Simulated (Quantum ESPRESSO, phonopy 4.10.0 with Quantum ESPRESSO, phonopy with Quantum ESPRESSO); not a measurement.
# WS2, 3 layers: zone-centre modes from displaced atoms

Is this structure of WS2, 3 layers stable at the zone centre?

Main program and level: Quantum ESPRESSO 7.5; DFT LDA, plane waves, GBRV ultrasoft pseudopotentials (first level).

## 1. Starting point

The cell holds 9 atoms: 3 W and 6 S. Cell: a = 3.155 Å, b = 3.155 Å, c = 30.460 Å, α = 90.0°, β = 90.0°, γ = 120.0°. Vacuum lies along c.

As a file:

```
W S
1.0
     1.57750   -2.73231    0.00000
     1.57750    2.73231    0.00000
     0.00000    0.00000   30.46000
W S
3 6
Direct
  0.33333 0.66667 0.29777
  0.66667 0.33333 0.50000
  0.33333 0.66667 0.70223
  0.66667 0.33333 0.34931
  0.66667 0.33333 0.24622
  0.33333 0.66667 0.55154
  0.33333 0.66667 0.44846
  0.66667 0.33333 0.75378
  0.66667 0.33333 0.65069
```

## 2. The level's own cell, Quantum ESPRESSO LDA

A level has its own equilibrium cell, which is sought here; levels that aren't relaxed below take the first one's cell. Plane waves with GBRV ultrasoft potentials: the basis doesn't move with the atoms and converges with the cutoff.

relax.py reads:

```python
import os
import numpy as np
from ase.io import read, write
from ase.calculators.espresso import Espresso, EspressoProfile
from ase.constraints import FixSymmetry
from ase.optimize import BFGS
from ase.filters import FrechetCellFilter

def calculator(label):
    return Espresso(profile=EspressoProfile(command='mpirun -n 8 pw.x -nk 8', pseudo_dir=os.path.abspath('pseudo')), directory=label,
                    pseudopotentials={'W': 'W.upf', 'S': 'S.upf'}, kpts=(9, 9, 1),
                    input_data=dict(ecutwfc=54.0, ecutrho=324.0, occupations='smearing', smearing='gaussian', degauss=0.002, conv_thr=1e-10,
                                    mixing_beta=0.7, electron_maxstep=200, tprnfor=True, tstress=True))

atoms = read('POSCAR')
atoms.set_constraint(FixSymmetry(atoms, symprec=1e-3))
atoms.calc = calculator('relax')
opt = BFGS(FrechetCellFilter(atoms, mask=[1, 1, 0, 0, 0, 1]), trajectory='relax.traj')
if not opt.run(fmax=0.002, steps=80):
    raise RuntimeError('relaxation not converged')
print('cell', atoms.cell.cellpar().round(4), 'volume per atom', round(atoms.get_volume() / len(atoms), 4))
```

POSCAR reads:

```
W  S 
 1.0000000000000000
     1.5774999999999999   -2.7323101489399035    0.0000000000000000
     1.5774999999999999    2.7323101489399035    0.0000000000000000
     0.0000000000000000    0.0000000000000000   30.4600000000000009
 W   S  
   3   6
Direct
  0.3333333333333333  0.6666666666666666  0.2977675640183847
  0.6666666666666666  0.3333333333333334  0.4999999999999999
  0.3333333333333333  0.6666666666666666  0.7022324359816152
  0.6666666666666666  0.3333333333333334  0.3493105712409718
  0.6666666666666666  0.3333333333333334  0.2462245567957977
  0.3333333333333333  0.6666666666666666  0.5515430072225870
  0.3333333333333333  0.6666666666666666  0.4484569927774130
  0.6666666666666666  0.3333333333333334  0.7537754432042022
  0.6666666666666666  0.3333333333333334  0.6506894287590281
```

On the command line:

```
$ python relax.py
```

What it wrote:

```text
[banners, grids, parts of the stress and lines that vanish by symmetry left out]
[clock times left out]
Step          Energy          fmax
BFGS:    0    -8474.267925        0.422467
BFGS:    1    -8474.279962        0.360292
BFGS:    2    -8474.295079        0.173220
BFGS:    3    -8474.296520        0.157771
[...]
BFGS:   16    -8474.310065        0.003240
BFGS:   17    -8474.310075        0.000235
cell [  3.1275   3.1275  30.46    90.      90.     120.    ] volume per atom 28.6698
```

Run time: 24 min. Hardware: 8 MPI ranks of Arm Neoverse V1, shared host; 3.2 h of CPU time.

Step by step:

```tsv
step	energy less that of the first step (eV)	largest force (eV/Å)	volume (Å³)
1	0.0000	0.3644	262.58
2	-0.0120	0.2391	262.23
3	-0.0272	0.0885	261.06
4	-0.0286	0.0972	260.84
5	-0.0388	0.0967	258.06
6	-0.0392	0.0426	257.88
7	-0.0393	0.0113	257.85
8	-0.0393	0.0152	257.86
9	-0.0394	0.0542	257.88
10	-0.0396	0.0826	257.91
11	-0.0403	0.1229	257.97
12	-0.0410	0.1253	258.03
13	-0.0417	0.0732	258.06
14	-0.0420	0.0363	258.04
15	-0.0421	0.0167	258.02
16	-0.0421	0.0101	258.02
17	-0.0421	0.0032	258.03
18	-0.0421	0.0002	258.03
```

```tsv
cell as run	before	after	change
a (Å)	3.155	3.128	-0.9 %
b (Å)	3.155	3.128	-0.9 %
```

The atoms that moved most (Å, along periodic axes as changes of fractional coordinates times the final cell, across vacuum about the mean position):

```tsv
atom	dx	dy	dz	length
S5	0.000	0.000	0.095	0.095
S8	0.000	0.000	-0.095	0.095
W1	0.000	0.000	0.087	0.087
W3	0.000	0.000	-0.087	0.087
S4	0.000	0.000	0.082	0.082
S9	0.000	0.000	-0.082	0.082
S7	0.000	0.000	0.006	0.006
S6	0.000	0.000	-0.006	0.006
```

The relaxed structure:

```cif
data_structure
_symmetry_space_group_name_H-M 'P 1'
_symmetry_Int_Tables_number 1
_cell_length_a 3.1275
_cell_length_b 3.1275
_cell_length_c 30.4600
_cell_angle_alpha 90.000
_cell_angle_beta 90.000
_cell_angle_gamma 120.000
_cell_volume 258.03
loop_
_atom_site_label
_atom_site_type_symbol
_atom_site_fract_x
_atom_site_fract_y
_atom_site_fract_z
_atom_site_occupancy
W1 W 0.33333 0.66667 0.30064 1
W2 W 0.66667 0.33333 0.50000 1
W3 W 0.33333 0.66667 0.69936 1
S4 S 0.66667 0.33333 0.35200 1
S5 S 0.66667 0.33333 0.24936 1
S6 S 0.33333 0.66667 0.55136 1
S7 S 0.33333 0.66667 0.44864 1
S8 S 0.66667 0.33333 0.75064 1
S9 S 0.66667 0.33333 0.64800 1
```

Numbers from this step:

```yaml
area_per_atom: 0.941 Å²
```

The cutoff is raised for this step, since the stress converges more slowly than the forces and a low one would shrink the cell.

## 3. Displaced cells, Quantum ESPRESSO LDA (own cell)

At the zone centre all cells move alike, so single atoms of the unit cell are moved, by 0.02 Å along the few directions that symmetry leaves unlike.

forces.py reads:

```python
import os
import numpy as np
from ase.io import read, write
from ase.calculators.espresso import Espresso, EspressoProfile
from glob import glob

def calculator(label):
    return Espresso(profile=EspressoProfile(command='mpirun -n 8 pw.x -nk 8', pseudo_dir=os.path.abspath('pseudo')), directory=label,
                    pseudopotentials={'W': 'W.upf', 'S': 'S.upf'}, kpts=(9, 9, 1),
                    input_data=dict(ecutwfc=40.0, ecutrho=240.0, occupations='smearing', smearing='gaussian', degauss=0.002, conv_thr=1e-10,
                                    mixing_beta=0.7, electron_maxstep=200, tprnfor=True, tstress=False))

forces = []
for name in sorted(glob('POSCAR-*')):
    atoms = read(name, format='vasp')
    atoms.calc = calculator(name.replace('POSCAR', 'disp'))
    forces.append(atoms.get_forces())
    print(name, 'energy', round(atoms.get_potential_energy(), 6), 'eV  largest force', round(float(abs(forces[-1]).max()), 5), 'eV/A', flush=True)
np.save('forces.npy', np.array(forces))
```

POSCAR reads:

```
W  S 
 1.0000000000000000
     1.5637723860645194   -2.7085332241369606    0.0000000000000000
     1.5637723860645194    2.7085332241369606    0.0000000000000000
     0.0000000000000000    0.0000000000000000   30.4600000000000009
 W   S  
   3   6
Direct
  0.3333333333333334  0.6666666666666667  0.3006377000000000
  0.6666666666666667  0.3333333333333334  0.4999999999999999
  0.3333333333333334  0.6666666666666667  0.6993623000000000
  0.6666666666666667  0.3333333333333334  0.3520026999999999
  0.6666666666666667  0.3333333333333334  0.2493592000000000
  0.3333333333333334  0.6666666666666667  0.5513556999999999
  0.3333333333333334  0.6666666666666667  0.4486442999999999
  0.6666666666666667  0.3333333333333334  0.7506407999999999
  0.6666666666666667  0.3333333333333334  0.6479972999999999
```

displace.py reads:

```python
import phonopy
from phonopy.interface.calculator import read_crystal_structure, write_supercells_with_displacements

cell, info = read_crystal_structure('POSCAR', interface_mode='vasp')
ph = phonopy.Phonopy(cell, supercell_matrix=[1, 1, 1], primitive_matrix='P')
ph.generate_displacements(distance=0.02, is_diagonal=False)
write_supercells_with_displacements('vasp', ph.supercell, ph.supercells_with_displacements)
ph.save('phonopy_disp.yaml')
print(len(ph.supercells_with_displacements), 'displaced supercells of', len(ph.supercell), 'atoms')
```

On the command line:

```
$ python displace.py
$ python forces.py
```

What it wrote:

```text
[banners, grids, parts of the stress and lines that vanish by symmetry left out]
POSCAR-001 energy -8474.069859 eV  largest force 0.39267 eV/A
POSCAR-002 energy -8474.067585 eV  largest force 0.68105 eV/A
[...]
POSCAR-013 energy -8474.070676 eV  largest force 0.37022 eV/A
POSCAR-014 energy -8474.070492 eV  largest force 0.38938 eV/A
```

It took 17 min on 8 MPI ranks.

The largest force components lie between 0.19 and 0.68 eV/Å. The forces are taken at 40 Ry, well under the cutoff of the relaxation, so they carry a larger basis error.

## 4. From forces to phonons, Quantum ESPRESSO LDA (own cell)

Forces over shifts give the constants, symmetry fills in the rest, and the drift of the forces is removed so that the acoustic modes vanish at Γ.

phonons.py reads:

```python
import numpy as np
import phonopy

ph = phonopy.load('phonopy_disp.yaml', produce_fc=False, is_nac=False)
f = np.load('forces.npy')
ph.forces = f - f.mean(axis=1, keepdims=True)
ph.produce_force_constants()
ph.symmetrize_force_constants()
ph.run_qpoints([[0, 0, 0]])
print('THz', np.round(ph.qpoints.frequencies[0], 3))
ph.set_irreps([0, 0, 0], degeneracy_tolerance=0.05)
ph.show_irreps()
```

On the command line:

```
$ python phonons.py
```

What it wrote:

```text
THz [-0.    -0.     0.     0.432  0.432  0.66   0.745  0.745  1.156  8.932
  8.932  8.964  8.964  8.987  8.987 10.735 10.735 10.773 10.773 10.773
 10.773 12.576 12.619 12.663 13.189 13.243 13.254]

-------------------------------
  Irreducible representations
-------------------------------
q-point: [0. 0. 0.]
Point group: -6m2
Point group at q-point: -6m2

Original rotation matrices:

     1         2         3         4         5         6
 --------  --------  --------  --------  --------  --------
  1  0  0  -1  1  0   0 -1  0   1  0  0  -1  1  0   0 -1  0
  0  1  0  -1  0  0   1 -1  0   0  1  0  -1  0  0   1 -1  0
  0  0  1   0  0 -1   0  0  1   0  0 -1   0  0  1   0  0 -1

     7         8         9        10        11        12
 --------  --------  --------  --------  --------  --------
  0 -1  0   1  0  0  -1  1  0   0 -1  0   1  0  0  -1  1  0
 -1  0  0   1 -1  0   0  1  0  -1  0  0   1 -1  0   0  1  0
  0  0 -1   0  0  1   0  0 -1   0  0  1   0  0 -1   0  0  1

Transformation matrix:

 1.000 -0.000  0.000
-0.000  1.000  0.000
 0.000  0.000  1.000

Rotation matrices after transformation matrix:

     E        S3        C3        sgh       C3        S3
 --------  --------  --------  --------  --------  --------
  1  0  0  -1  1  0   0 -1  0   1  0  0  -1  1  0   0 -1  0
  0  1  0  -1  0  0   1 -1  0   0  1  0  -1  0  0   1 -1  0
  0  0  1   0  0 -1   0  0  1   0  0 -1   0  0  1   0  0 -1

    C'2       sgv       C'2       sgv       C'2       sgv
 --------  --------  --------  --------  --------  --------
  0 -1  0   1  0  0  -1  1  0   0 -1  0   1  0  0  -1  1  0
 -1  0  0   1 -1  0   0  1  0  -1  0  0   1 -1  0   0  1  0
  0  0 -1   0  0  1   0  0 -1   0  0  1   0  0 -1   0  0  1

Character table:

  1 (  -0.000): Not found. Try adjusting tolerance value in IRREPS.
    ( 3,   0.0) ( 2, 180.0) ( 0,   0.0) ( 1,   0.0) ( 0,   0.0) ( 2, 180.0)
    ( 1, 180.0) ( 1,   0.0) ( 1, 180.0) ( 1,   0.0) ( 1, 180.0) ( 1,   0.0)

  4 (   0.432): E''
    ( 2,   0.0) ( 1,   0.0) ( 1, 180.0) ( 2, 180.0) ( 1, 180.0) ( 1,   0.0)
    ( 0,   0.0) ( 0,   0.0) ( 0,   0.0) ( 0,   0.0) ( 0,   0.0) ( 0,   0.0)

  6 (   0.660): A1'
    ( 1,   0.0) ( 1,   0.0) ( 1,   0.0) ( 1,   0.0) ( 1,   0.0) ( 1,   0.0)
    ( 1,   0.0) ( 1,   0.0) ( 1,   0.0) ( 1,   0.0) ( 1,   0.0) ( 1,   0.0)

  7 (   0.745): E'
    ( 2,   0.0) ( 1, 180.0) ( 1, 180.0) ( 2,   0.0) ( 1, 180.0) ( 1, 180.0)
    ( 0,   0.0) ( 0,   0.0) ( 0,   0.0) ( 0,   0.0) ( 0,   0.0) ( 0,   0.0)

  9 (   1.156): A2''
    ( 1,   0.0) ( 1, 180.0) ( 1,   0.0) ( 1, 180.0) ( 1,   0.0) ( 1, 180.0)
    ( 1, 180.0) ( 1,   0.0) ( 1, 180.0) ( 1,   0.0) ( 1, 180.0) ( 1,   0.0)

 10 (   8.932): Not found. Try adjusting tolerance value in IRREPS.
    ( 6,   0.0) ( 1,   0.0) ( 3, 180.0) ( 2, 180.0) ( 3, 180.0) ( 1,   0.0)
    ( 0,   0.0) ( 0,   0.0) ( 0,   0.0) ( 0,   0.0) ( 0,   0.0) ( 0,   0.0)

 16 (  10.735): Not found. Try adjusting tolerance value in IRREPS.
    ( 6,   0.0) ( 1, 180.0) ( 3, 180.0) ( 2,   0.0) ( 3, 180.0) ( 1, 180.0)
    ( 0,   0.0) ( 0,   0.0) ( 0,   0.0) ( 0,   0.0) ( 0,   0.0) ( 0,   0.0)

 22 (  12.576): Not found. Try adjusting tolerance value in IRREPS.
    ( 3,   0.0) ( 1,   0.0) ( 3,   0.0) ( 1,   0.0) ( 3,   0.0) ( 1,   0.0)
    ( 1,   0.0) ( 3,   0.0) ( 1,   0.0) ( 3,   0.0) ( 1,   0.0) ( 3,   0.0)

 25 (  13.189): A2''
    ( 1,   0.0) ( 1, 180.0) ( 1,   0.0) ( 1, 180.0) ( 1,   0.0) ( 1, 180.0)
    ( 1, 180.0) ( 1,   0.0) ( 1, 180.0) ( 1,   0.0) ( 1, 180.0) ( 1,   0.0)

 26 (  13.243): Not found. Try adjusting tolerance value in IRREPS.
    ( 2,   0.0) ( 0,   0.0) ( 2,   0.0) ( 0,   0.0) ( 2,   0.0) ( 0,   0.0)
    ( 0,   0.0) ( 2,   0.0) ( 0,   0.0) ( 2,   0.0) ( 0,   0.0) ( 2,   0.0)
```

Worked out from the results:

```yaml
highest_optical_zone_centre_mode_no_lo_to_term: 442.1 cm⁻¹
lowest_optical_zone_centre_mode: 14.39 cm⁻¹
```

No LO-TO term; unit eigenvectors of the mass-weighted matrix. Modes at Γ, with each element's share of the kinetic energy:

```tsv
mode	frequency (cm⁻¹)	W %	S %
1	0.0	74	26
2	0.0	74	26
3	0.0	74	26
4	14.4	74	26
5	14.4	74	26
6	22.0	74	26
7	24.8	74	26
8	24.8	74	26
9	38.6	75	25
10	297.9	0	100
11	297.9	0	100
12	299.0	0	100
13	299.0	0	100
14	299.8	0	100
15	299.8	0	100
16	358.1	26	74
17	358.1	26	74
18	359.3	26	74
19	359.3	26	74
20	359.3	26	74
21	359.3	26	74
22	419.5	0	100
23	420.9	0	100
24	422.4	0	100
25	439.9	26	74
26	441.7	26	74
27	442.1	25	75
```

Displacements in mode 4 (14.4 cm⁻¹), the largest set to 1:
```
W1  -0.01 -1.00  0.00
W2   0.00  0.00  0.00
W3   0.01  1.00  0.00
S4  -0.01 -0.99  0.00
S5  -0.01 -1.00  0.00
S6   0.00  0.01  0.00
S7   0.00 -0.01  0.00
S8   0.01  1.00  0.00
S9   0.01  0.99  0.00
```

Displacements in mode 11 (297.9 cm⁻¹), the largest set to 1:
```
W1   0.00  0.00  0.00
W2   0.00  0.00  0.00
W3   0.00  0.00  0.00
S4   0.05  0.61  0.00
S5  -0.05 -0.59  0.00
S6  -0.08 -1.00  0.00
S7   0.08  1.00  0.00
S8   0.05  0.59  0.00
S9  -0.05 -0.61  0.00
```

The lowest optical mode at Γ lies at 14 cm⁻¹. The 6 lowest optical modes, in which whole layers slide or breathe, lie at 14, 22, 25 and 39 cm⁻¹.

## 5. Relaxing the cell, Quantum ESPRESSO PBEsol

A level has its own equilibrium cell, which is sought here; levels that aren't relaxed below take the first one's cell. Plane waves with GBRV ultrasoft potentials: the basis doesn't move with the atoms and converges with the cutoff.

The potential files change with the level, under the same file names as before.

This step: DFT PBEsol, plane waves, GBRV ultrasoft pseudopotentials (Quantum ESPRESSO 7.5).

relax.py is that of step 2.

POSCAR is that of step 3.

On the command line:

```
$ python relax.py
```

What it wrote:

```text
[banners, grids, parts of the stress and lines that vanish by symmetry left out]
[clock times left out]
Step          Energy          fmax
BFGS:    0    -8459.961195        0.309011
BFGS:    1    -8459.967117        0.262439
BFGS:    2    -8459.974934        0.132142
BFGS:    3    -8459.975981        0.111729
[...]
BFGS:   18    -8459.999839        0.002993
BFGS:   19    -8459.999839        0.000434
cell [  3.1466   3.1466  30.46    90.      90.     120.    ] volume per atom 29.02
```

It took 26 min on 8 MPI ranks; 3.5 h of CPU time.

The steps of the relaxation:

```tsv
step	energy less that of the first step (eV)	largest force (eV/Å)	volume (Å³)
1	0.0000	0.2691	258.03
2	-0.0059	0.1782	258.28
3	-0.0137	0.0838	259.11
4	-0.0148	0.1024	259.34
5	-0.0203	0.1413	260.92
6	-0.0220	0.0955	261.62
7	-0.0225	0.0373	261.80
8	-0.0226	0.0316	261.76
9	-0.0228	0.0409	261.67
10	-0.0232	0.0615	261.53
11	-0.0242	0.0967	261.32
12	-0.0263	0.1626	261.04
13	-0.0300	0.2048	260.80
14	-0.0346	0.1717	260.80
15	-0.0376	0.0972	261.05
16	-0.0384	0.0712	261.23
17	-0.0386	0.0375	261.26
18	-0.0386	0.0096	261.22
19	-0.0386	0.0030	261.19
20	-0.0386	0.0004	261.18
```

```tsv
cell as run	before	after	change
a (Å)	3.128	3.147	+0.6 %
b (Å)	3.128	3.147	+0.6 %
```

The atoms that moved most (Å, along periodic axes as changes of fractional coordinates times the final cell, across vacuum about the mean position):

```tsv
atom	dx	dy	dz	length
S8	0.000	0.000	0.269	0.269
S5	0.000	0.000	-0.269	0.269
W1	0.000	0.000	-0.263	0.263
W3	0.000	0.000	0.263	0.263
S4	0.000	0.000	-0.259	0.259
S9	0.000	0.000	0.259	0.259
```

The relaxed structure:

```
W S
1.0
     1.57329   -2.72502    0.00000
     1.57329    2.72502    0.00000
     0.00000    0.00000   30.46000
W S
3 6
Cartesian
  1.5733 0.9083 8.8940
  1.5733 -0.9083 15.2300
  1.5733 0.9083 21.5660
  1.5733 -0.9083 10.4631
  1.5733 -0.9083 7.3261
  1.5733 0.9083 16.7989
  1.5733 0.9083 13.6611
  1.5733 -0.9083 23.1339
  1.5733 -0.9083 19.9969
```

Worked out from the results:

```yaml
area_per_atom: 0.953 Å²
```

The cutoff is raised for this step, since the stress converges more slowly than the forces and a low one would shrink the cell.

## 6. Displaced cells, Quantum ESPRESSO PBEsol (own cell)

forces.py is that of step 3.

POSCAR reads:

```
W  S 
 1.0000000000000000
     1.5732931045040410   -2.7250235921987711    0.0000000000000000
     1.5732931045040410    2.7250235921987711    0.0000000000000000
     0.0000000000000000    0.0000000000000000   30.4600000000000009
 W   S  
   3   6
Direct
  0.3333333333333334  0.6666666666666667  0.2919885000000000
  0.6666666666666667  0.3333333333333334  0.4999999999999999
  0.3333333333333334  0.6666666666666667  0.7080114999999999
  0.6666666666666667  0.3333333333333334  0.3435020000000000
  0.6666666666666667  0.3333333333333334  0.2405141000000000
  0.3333333333333334  0.6666666666666667  0.5515078000000000
  0.3333333333333334  0.6666666666666667  0.4484922000000000
  0.6666666666666667  0.3333333333333334  0.7594859000000000
  0.6666666666666667  0.3333333333333334  0.6564979999999999
```

displace.py is that of step 3.

On the command line:

```
$ python displace.py
$ python forces.py
```

What it wrote:

```text
[banners, grids, parts of the stress and lines that vanish by symmetry left out]
POSCAR-001 energy -8459.766243 eV  largest force 0.38286 eV/A
POSCAR-002 energy -8459.76396 eV  largest force 0.66889 eV/A
[...]
POSCAR-013 energy -8459.767076 eV  largest force 0.35894 eV/A
POSCAR-014 energy -8459.766811 eV  largest force 0.38267 eV/A
```

Elapsed: 16 min, on 8 MPI ranks.

The largest force components lie between 0.19 and 0.67 eV/Å. The forces are taken at 40 Ry, well under the cutoff of the relaxation, so they carry a larger basis error.

(Continued in part 2 of 2.)

[Host names and launcher messages were left out of these logs when they were recorded.]

[Logs are printed without paths, hosts, clocks, repeated set-up lines and the standing remarks that a program may print on its own settings, such as how far it seeks lower states.]

[Hosts, paths, dates, database ids (printed as entryN), source tags and the programs' standing remarks are cut or masked in the printed files.]
